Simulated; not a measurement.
# Calculated records

**Hybrid functionals on random zinc-blende (Al, Ga, In)P solid solution (64 atoms)**

The cell holds 64 atoms: 11 Ga, 32 P, 10 Al and 11 In. Its edges and angles: a = 11.188 Å, b = 11.188 Å, c = 11.188 Å, α = 90.0°, β = 90.0°, γ = 90.0°. It derives from AlP and InP and GaP. zinc-blende lattice (a = 5.594 A, the mean of the end members), 2 x 2 x 2 cells, metal sites filled at random with 10 Al, 11 Ga, 11 In; not relaxed, displaced by a Gaussian of 0.02 A.

| Property | Result |
| --- | --- |
| method | Kohn-Sham DFT, PBE, PAW (set soft_2), plane waves (and 7 further levels or steps) |
| program | unnamed code |
| settings of one run | cutoff 420 eV, 1×1×1 k-mesh, fixed occupations, threads 4, repeats 1×1×1, PAW set soft 2 |
| cost | 9 runs, 39 min in all on 4 threads of Arm Neoverse V1, shared host (the runs of this entry) |
| notes | One k-point samples the zone, so gaps and level spacings can miss the band edges. The geometry was built by rule, was displaced at random and isn’t relaxed at this level: its force components are 0.65 eV/Å r.m.s. The host structure and its lattice constant were typed by rule, without a check against the phase diagram. Only the Γ point is sampled, in a cell whose shortest periodic width is 11 Å. |
| free energy per atom | -2074.4484 eV/atom |
| density | 3.902 g/cm³ |
| pressure | 4.036 GPa |
| r.m.s. force component | 0.6514 eV/Å |
| spacing of highest filled and lowest empty level | 1.542 eV |
| wall time of the 9 DFT runs | 39 min |

In order of size, the gap is 1.35 eV (LDA), 1.41 eV (PBEsol), 1.54 eV (PBE), 1.83 eV (r2SCAN), 2.22 eV (HSE06), 2.77 eV (B3LYP) and 2.91 eV (PBE0). Among the changes of functional, dispersion, potentials or spin set against this reference that can be judged, functional LDA moves the forces most, by 73 meV/Å r.m.s. (11 %). Left aside here: functional HSE06, support functions (18 meV/Å) and hamiltonian.xc = "r2scan", scf.convergence.dr2_threshold = 1e-06, scf.occupations.method = "gaussian" and scf.occupations.width = 0.001 (28 meV/Å).

[Hosts, paths, dates, database ids (printed as entryN), source tags and the programs' standing remarks are cut or masked in the printed files.]
